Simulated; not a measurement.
Records of electronic-structure calculations.

(PbS)1(AgBr)3 [001] superlattice, started as rocksalt type: the cell at rest. Symmetry: P4/mmm, No. 123, tetragonal system. The conventional cell has a = 4.022 Å, b = 4.022 Å, c = 11.208 Å, α = 90.00°, β = 90.00°, γ = 90.00°. Nearest to Ag lie 1 S at 2.57 Å and 5 Br at 2.87 to 3.03 Å. Nearest to Ag lie 6 Br at 2.63 to 2.84 Å. Nearest to Br lie 5 Ag at 2.63 to 2.87 Å and 1 Pb at 2.97 Å. Br has 6 Ag at 2.84 to 3.03 Å nearest. Nearest to Pb lie 4 S at 2.84 Å and 2 Br at 2.97 Å. Nearest to S lie 2 Ag at 2.57 Å and 4 Pb at 2.84 Å. Farther neighbours and most contacts between anions are not listed. The calculation used DFT LDA, scalar-relativistic, plane waves, PAW, with cutoff 420 eV, 8×8×4 k-mesh, Methfessel-Paxton occupations, smearing width 0.15 eV in one of its runs. The space group after relaxation (within 0.01 Å) is P4/mmm and the lattice constant a is 4.022 Å. The lattice constant b is 4.022 Å. The lattice constant c is 11.208 Å. The volume per atom is 22.7 Å³. It took 4 runs, 29 s in all on 8 threads of Intel Xeon 6975P-C (Granite Rapids), shared host (the runs of this entry). The largest force component left is 0.26 meV/Å and the pressure is -0.006 GPa, within the tolerances set. The cell now holds 22.67 Å³/atom. The relaxation keeps the symmetry of its start, so it says nothing on stability against lower symmetry. The structure was built from a prototype and need not be the compound's stable phase. Spin-orbit coupling is left out, which can matter for the heavy elements here. The starting cell was built on a prototype and not taken from a measurement, so the phase need not exist.

[Hosts, paths, dates, database ids (printed as entryN), source tags and the programs' standing remarks are cut or masked in the printed files.]
